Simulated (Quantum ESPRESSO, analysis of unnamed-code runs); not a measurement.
Computed results, one entry a study.

Vibrations at H_C in SiC (F-43m) from displaced atoms (Quantum ESPRESSO). The cell holds 54 atoms: 27 Si, 26 C and 1 H. Its edges and angles: a = 9.288 Å, b = 9.288 Å, c = 9.288 Å, α = 60.0°, β = 60.0°, γ = 60.0°. It derives from SiC. Nearest the centre at fractional (0.417, 0.417, 0.417): H28 at 0.40 Å, Si29 at 2.02 Å, Si33 at 2.11 Å, Si27 at 2.40 Å, Si45 at 2.55 Å, C32 at 3.08 Å, C24 at 3.09 Å, C34 at 3.09 Å. The calculation used Quantum ESPRESSO plane-wave DFT, PBE, GBRV 1.5 PBE potentials; relaxation of all atoms of a defect supercell at fixed charge in a uniform background (and 2 further levels or steps) in Quantum ESPRESSO 7.5 and analysis of the unnamed code runs 0.2.0, with cutoff 612.256 eV, 115 bands, valence Si: 4.0, C: 4.0, H: 1.0 e, potential kinds Si: us, C: us, H: us in one of its runs. The atoms displaced is 4 and the highest modes are 1205, 795, 616, 549 cm⁻¹. The highest mode lies on are H28, share 0.98. It took 25 runs, 31 min in all on 4 MPI ranks of Arm Neoverse V2, shared host (the runs of this entry). The highest mode lies at 1205 cm⁻¹, with a share of 0.98 on H28. In the relaxed cell the nearest neighbours of H28 are Si29 at 1.65 Å, Si33 at 2.15 Å and Si27 at 2.62 Å. The program's warnings: negative rho. Limits: harmonic modes at zero temperature, one cell at the zone centre, and PBE's own bond lengths, which move frequencies by a few per cent; hydrogen in a bridge or a short hydrogen bond is strongly anharmonic, and modes on the outer displaced atoms depend on the cut.

[Hosts, paths, dates, database ids (printed as entryN), source tags and the programs' standing remarks are cut or masked in the printed files.]
